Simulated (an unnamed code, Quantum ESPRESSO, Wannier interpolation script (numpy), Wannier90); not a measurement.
# Spin Hall response of 1T HfTe2 monolayer, part 3 of 3

Aim: the intrinsic spin Hall conductivity of 1T HfTe2 monolayer and its change with filling.

Quantum ESPRESSO and Wannier90; PBE, plane waves, spinors with spin–orbit coupling; Wannier interpolation.

So far. Step 4 (The state with spin–orbit coupling): The run, held to time reversal, converged; its Fermi energy lies at 1.23 eV on this program's zero.

## Step 10: Berry-phase sums

Level of this step: Wannier interpolation of PBE plane-wave DFT on spinors with spin-orbit coupling, PseudoDojo norm-conserving fully relativistic potentials; rigid bands, intrinsic parts (Wannier interpolation script (numpy)).

Now the model is summed over the zone. Several meshes show the convergence; the finer ones use the symmetry of the state to skip equivalent points.

A script takes Wannier90's subspace and gauge as they are, with no iterations of its own, and reads the exact spin matrices. Pairs of states closer than 0.02 eV are damped in the spin and orbital sums (the key broadening serves the optics alone). Meshes are rounded to multiples of the Wannier mesh, and the results are averaged over the point group, which imposes its zeros and equalities. The cell holds 16.6 Å along the normal, vacuum included. Logs give S/cm of that cell; tables and results give the sheet's conductance, and components with a current or field along the normal have no meaning.

berry.in reads:

```
seed = w
model = wannier90
reduce_mesh = true
fermi_energy = 1.23181
temperature = 100
threads = 4
electrons = 16
meshes = 48 48 1  100 100 1  152 152 1
outer_window = -10.91 18.11
frozen_window = -10.91 4.23
broadening = 0.2
filled_bands = 16
```

On the command line:

```console
$ python berry.py berry.in
```

Log:

```text
Wannier interpolation of Berry-phase quantities

 bands 94, functions 28, k-points 16 (4 4 1), neighbours 8
 states in the outer window: 84 to 92; frozen: 22 to 22
 subspace: Omega_I = 44.3485 A^2 [...]; least singular value of the projections 3.03e-01; [...]; share on the trial orbitals 0.9382
 total spread 58.5324 A^2
   n      centre (A)                     spread (A^2)
   1    0.0000    0.0000    8.3050     2.6216
   2    0.0000    0.0000    8.3050     2.6216
   3    0.0000    0.0000    8.3050     2.4057
   4    0.0000    0.0000    8.3050     2.4057
   5    0.0000    0.0000    8.3050     1.6601
   6    0.0000    0.0000    8.3050     1.6601
[...]
sums are averaged over 24 operations of the point group (12 with time reversal)
 Fermi level of the model for 16 electrons at 100 K: 1.2939 eV (+62 meV from the typed one)
 model ready after 1 s

 anomalous Hall conductivity at the Fermi level (S/cm)
   mesh            T = 0: yz          zx          xy    |  T: yz          zx          xy       seconds   points summed
   48   48    1          0.0         0.0         0.0  |         0.0         0.0         0.0       0.8      2304
  100  100    1          0.0         0.0         0.0  |         0.0         0.0         0.0       0.4      1040
  152  152    1          0.0         0.0         0.0  |         0.0         0.0         0.0       0.7      2240
 mesh 48 48 1: spin Hall z:xy x:yz y:zx       3.5       0.7       2.7; orbital    -138.7      39.1    -406.5; Nernst   0.000   0.000   0.000
 mesh 100 100 1: spin Hall z:xy x:yz y:zx       6.5       0.6       2.6; orbital    -135.8      39.4    -405.6; Nernst   0.000   0.000   0.000
 mesh 152 152 1: spin Hall z:xy x:yz y:zx       5.7       0.6       2.6; orbital    -136.3      39.3    -405.4; Nernst   0.000   0.000   0.000
 largest part removed by the averaging on the shifted mesh 48 48 1 (noise of model and mesh): ahc 0, shc 1, ohc 2

 at the Fermi level, T = 100 K: states below 16.001, density of states 1.092 /eV a cell
[...]
plasma energies xx yy zz (eV):    1.551    1.551    0.000
[...]
spin Hall conductivity ((hbar/e) S/cm); rows current, columns field
   x        24.4        0.0        0.0
             0.0      -24.4        0.6
             0.0       -2.6        0.0
   y         0.0      -24.4       -0.6
           -24.4        0.0        0.0
             2.6        0.0        0.0
   z         0.0        5.7        0.0
            -5.7        0.0        0.0
             0.0        0.0        0.0
 orbital (atom-centred) Hall conductivity ((hbar/e) S/cm); rows current, columns field
   x      -233.1        0.0        0.0
             0.0      233.1       39.3
             0.0      405.4        0.0
   y         0.0      233.1      -39.3
           233.1        0.0        0.0
          -405.4        0.0        0.0
   z         0.0     -136.3        0.0
           136.3        0.0        0.0
             0.0        0.0        0.0
[...]
hybrid Wannier centres of the lowest 16 bands of the model
   normal  place   least direct gap (eV)   Z2
   b3      0.0          0.132                  0

 done after 3 s
```

It took 3.2 s on 4 threads of Arm Neoverse V2, shared host; peak memory 0.15 GiB; 9.1 s of CPU time.

Counting electrons on the dense mesh moves the Fermi energy by +62 meV from the typed one; the mesh and smearing of the self-consistent run and the miss of the model all enter. All sums of the script use the moved value.

The model follows the run's bands within 1.5 eV of the Fermi energy to 22 meV r.m.s. and 94 meV at worst, inside the 50 and 400 meV that were set as limits.

On the meshes from coarse to fine the spin Hall component z:xy at 100 K reads 0.015, 0.028 and 0.024 (hbar/e) e²/h. The value is small, and the last step changes it by about 0.003.

The hybrid Wannier centre by k along the second vector; 7 of 16 lines; values in fraction of the first vector:

| k along the second vector | 1 | 2 | 3 | 4 | 5 | 6 | 7 |
| --- | --- | --- | --- | --- | --- | --- | --- |
| 0.00 | 0.265 | 0.265 | 0.301 | 0.301 | 0.325 | 0.325 | 0.434 |
| 0.05 | 0.233 | 0.261 | 0.289 | 0.308 | 0.325 | 0.328 | 0.418 |
| 0.10 | 0.232 | 0.258 | 0.29 | 0.296 | 0.328 | 0.33 | 0.421 |
| 0.15 | 0.238 | 0.259 | 0.288 | 0.291 | 0.33 | 0.332 | 0.423 |
| 0.20 | 0.249 | 0.265 | 0.286 | 0.291 | 0.332 | 0.333 | 0.425 |
| 0.25 | 0.262 | 0.272 | 0.285 | 0.29 | 0.333 | 0.334 | 0.426 |
| 0.30 | 0.275 | 0.28 | 0.287 | 0.288 | 0.334 | 0.335 | 0.427 |
| 0.35 | 0.282 | 0.284 | 0.289 | 0.292 | 0.337 | 0.338 | 0.428 |
| 0.40 | 0.283 | 0.286 | 0.295 | 0.298 | 0.342 | 0.343 | 0.428 |
| 0.45 | 0.285 | 0.286 | 0.299 | 0.3 | 0.347 | 0.348 | 0.429 |
| 0.50 | 0.285 | 0.285 | 0.301 | 0.301 | 0.349 | 0.349 | 0.429 |
| 0.55 | 0.285 | 0.286 | 0.299 | 0.3 | 0.347 | 0.348 | 0.429 |
| 0.60 | 0.283 | 0.286 | 0.295 | 0.298 | 0.342 | 0.343 | 0.428 |
| 0.65 | 0.282 | 0.284 | 0.289 | 0.292 | 0.337 | 0.338 | 0.428 |
| 0.70 | 0.275 | 0.28 | 0.287 | 0.288 | 0.334 | 0.335 | 0.427 |
| 0.75 | 0.262 | 0.272 | 0.285 | 0.29 | 0.333 | 0.334 | 0.426 |
| 0.80 | 0.249 | 0.265 | 0.286 | 0.291 | 0.332 | 0.333 | 0.425 |
| 0.85 | 0.238 | 0.259 | 0.288 | 0.291 | 0.33 | 0.332 | 0.423 |
| 0.90 | 0.232 | 0.258 | 0.29 | 0.296 | 0.328 | 0.33 | 0.421 |
| 0.95 | 0.233 | 0.261 | 0.289 | 0.308 | 0.325 | 0.328 | 0.418 |
| 1.00 | 0.265 | 0.265 | 0.301 | 0.301 | 0.325 | 0.325 | 0.434 |

The flow of the hybrid Wannier centres of the lowest 16 bands gives Z₂ = 0; the Fermi energy cuts bands, so no quantised response follows.

T = 100 K, mesh [152, 152, 1]. The spin Hall conductivity, z:xy by shift of the Fermi energy, zero at the neutral filling:

| shift of the Fermi energy (eV) | spin Hall conductivity, z:xy ((hbar/e) e²/h) |
| --- | --- |
| -1.50 | 0.206 |
| -1.40 | 0.265 |
| -1.35 | 0.276 |
| -1.25 | 0.298 |
| -1.20 | 0.304 |
| -1.10 | 0.311 |
| -1.00 | 0.348 |
| -0.95 | 0.363 |
| -0.85 | 0.404 |
| -0.75 | 0.443 |
| -0.70 | 0.457 |
| -0.60 | 0.467 |
| -0.55 | 0.466 |
| -0.45 | 0.447 |
| -0.35 | 0.405 |
| -0.30 | 0.375 |
| -0.20 | 0.291 |
| -0.10 | 0.175 |
| -0.05 | 0.101 |
| 0.00 | 0.024 |
| 0.05 | -0.039 |
| 0.10 | -0.096 |
| 0.20 | -0.186 |
| 0.30 | -0.244 |
| 0.35 | -0.26 |
| 0.45 | -0.264 |
| 0.55 | -0.195 |
| 0.60 | -0.11 |
| 0.70 | -0.119 |
| 0.75 | -0.222 |
| 0.85 | -0.469 |
| 0.95 | -0.438 |
| 1.00 | -0.391 |
| 1.10 | -0.351 |
| 1.20 | -0.356 |
| 1.25 | -0.341 |
| 1.35 | -0.287 |
| 1.40 | -0.251 |
| 1.50 | -0.063 |

The orbital current is built from atom-centred L of all projected shells; its size, and at times its sign, hang on that choice and on the model.

T = 100 K, mesh [152, 152, 1]. Orbital Hall conductivity, z:xy against shift of the Fermi energy, zero at the neutral filling:

| shift of the Fermi energy (eV) | orbital Hall conductivity, z:xy ((hbar/e) e²/h) |
| --- | --- |
| -1.50 | 2.21 |
| -1.35 | 2.12 |
| -1.20 | 2.31 |
| -1.05 | 2.14 |
| -0.95 | 1.89 |
| -0.80 | 1.38 |
| -0.65 | 0.694 |
| -0.50 | 0.132 |
| -0.35 | -0.242 |
| -0.20 | -0.513 |
| -0.05 | -0.679 |
| 0.00 | -0.584 |
| 0.05 | -0.487 |
| 0.20 | -0.265 |
| 0.35 | -0.14 |
| 0.50 | -0.089 |
| 0.65 | -0.081 |
| 0.80 | 0.075 |
| 0.95 | 0.785 |
| 1.05 | 0.046 |
| 1.20 | -1.17 |
| 1.35 | -2.78 |
| 1.50 | -3.80 |

## Step 11: Spin Hall conductivity by postw90

postw90 gives one component by its own formula, as a check of size and sign.

w.win reads:

```
(the same file with)
berry = true
berry_task = shc
shc_method = qiao
berry_kmesh = 44 44 1
shc_alpha = 1
shc_beta = 2
shc_gamma = 3
kubo_adpt_smr = false
kubo_smr_fixed_en_width = 0.1
fermi_energy_min = 0.2318
fermi_energy_max = 2.2318
fermi_energy_step = 0.1
```

On the command line:

```console
$ OMP_NUM_THREADS=1 mpirun -n 4 postw90.x w > shc.out
```

Log:

```text
[excerpt: banners, tables of k-points and intermediate centres left out]
                                    SYSTEM
                                    ------
                              Lattice Vectors (Ang)
                    a_1     3.973124  -0.000000   0.000000
                    a_2    -1.986562   3.440827  -0.000000
                    a_3     0.000000  -0.000000  16.610000
                   Unit Cell Volume:     227.07254  (Ang^3)
                        Reciprocal-Space Vectors (Ang^-1)
                    b_1     1.581422   0.913034   0.000000
                    b_2     0.000000   1.826068   0.000000
                    b_3     0.000000   0.000000   0.378277
 *----------------------------------------------------------------------------*
 |   Site       Fractional Coordinate          Cartesian Coordinate (Ang)     |
 +----------------------------------------------------------------------------+
 | hf   1   0.00000   0.00000   0.50000   |    0.00000  -0.00000   8.30500    |
 | te   1   0.33333   0.66667   0.60674   |   -0.00000   2.29388  10.07794    |
 | te   2   0.66667   0.33333   0.39326   |    1.98656   1.14694   6.53206    |
 *----------------------------------------------------------------------------*
 *-------------------------------- POSTW90 -----------------------------------*
 |  Number of Wannier Functions               :                28             |
 |  Number of electrons per state             :                 1             |
 |  Scissor shift applied to conduction bands :             0.000             |
 |  Number of valence bands                   :       not defined             |
 |  Fermi energy     :      21 steps from    0.232 to    2.232 eV             |
 |  Output verbosity (1=low, 5=high)          :                 1             |
[... cut ...]
 | Completeness relation is fully satisfied [Eq. (B1), PRB 56, 12847 (1997)]  |
 +----------------------------------------------------------------------------+
 |                  b_k Vectors (Ang^-1) and Weights (Ang^2)                  |
 |                  ----------------------------------------                  |
 |            No.         b_k(x)      b_k(y)      b_k(z)        w_b           |
 |            ---        --------------------------------     --------        |
 +----------------------------------------------------------------------------+
 |                           b_k Directions (Ang^-1)                          |
 |                           -----------------------                          |
 |            No.           x           y           z                         |
 |            ---        --------------------------------                     |
 +----------------------------------------------------------------------------+
 Reading restart information from file w.chk :
 written on   at 23:37:12 ... done
 Reading overlaps from w.mmn in get_AA_R
 Computed and read Wannier centres different. This can happen for guiding_centres=T
 Reading spin matrices from w.spn in get_SS_R : Created
 Reading spin matrices from w.spn in get_SHC_R : Created
 Reading overlaps from w.mmn in get_SHC_R
 Properties calculated in module  b e r r y
   * Spin Hall Conductivity
     Qiao's SHC (Phys.Rev.B 98.214402)
     Fermi energy scan
 Calculation started
 Interpolation grid: 44 44 1
 Using fixed smearing
       fixed smearing width    0.100 eV
 Output data files related to Spin Hall conductivity:
   * w-shc-fermiscan.dat
 All done: postw90 exiting
```

T = 0 K, mesh [44, 44, 1]. Spin Hall conductivity, z:xy against shift of the Fermi energy, zero at the Fermi energy typed for the model:

| shift of the Fermi energy (eV) | spin Hall conductivity, z:xy ((hbar/e) e²/h) |
| --- | --- |
| -1.000 | 0.305 |
| -0.900 | 0.347 |
| -0.800 | 0.368 |
| -0.700 | 0.415 |
| -0.600 | 0.412 |
| -0.500 | 0.431 |
| -0.400 | 0.429 |
| -0.300 | 0.373 |
| -0.200 | 0.277 |
| -0.100 | 0.22 |
| 0.000 | 0.085 |
| 0.100 | -0.073 |
| 0.200 | -0.13 |
| 0.300 | -0.21 |
| 0.400 | -0.243 |
| 0.500 | -0.261 |
| 0.600 | -0.211 |
| 0.700 | -0.078 |
| 0.800 | -0.23 |
| 0.900 | -0.36 |
| 1.000 | -0.418 |

The scan is centred on the Fermi energy typed for the model. At zero temperature and on this coarse mesh it is a rough check: at zero shift it gives 0.085 against 0.024 from the script's dense sum, whose Fermi energy is moved by +62 meV.

## Step 12: Outcome

```
spin Hall conductivity z:xy (spin:current,field) at 100 K                       : 0.024 (hbar/e) e²/h
orbital Hall conductivity z:xy at 100 K, atom-centred L of all projected shells : -0.584 (hbar/e) e²/h
Wannier functions                                                               : 28, miss along the path 22 meV r.m.s. near the Fermi energy
Z₂ index of the sheet                                                           : 0
```

What this shows: The spin Hall conductivity z:xy is 0.024 (hbar/e) e²/h. Within ±1.0 eV this spin Hall component is largest in size, about -0.51, with the Fermi energy shifted by 0.90 eV, and it changes sign in that range; away from zero shift the mesh wasn't checked. The largest component of the tensor is another one, x:xx with 0.105 on the last mesh and 0.105 on the one before. The flow of the hybrid Wannier centres of the lowest 16 bands gives Z₂ = 0; the Fermi energy cuts bands, so no quantised response follows. Only the intrinsic part is computed; wherever there are carriers, scattering adds side-jump and skew parts of either sign.

[Logs and program files are shortened in this print: banners, set-up blocks, solver, clock and traceback lines can be left out without a mark of their own.]

[Logs are printed without paths, hosts, clocks, repeated set-up lines and the standing remarks that a program may print on its own settings, such as how far it seeks lower states.]

[Hosts, paths, dates, database ids (printed as entryN), source tags and the programs' standing remarks are cut or masked in the printed files.]

[Where a cell is said to come from a database of computed structures, the database is the Materials Project.]

[Lattice constants of own cells that a recipe calls measured were typed without a cited source.]

[This study's Quantum ESPRESSO runs used version 7.5.]
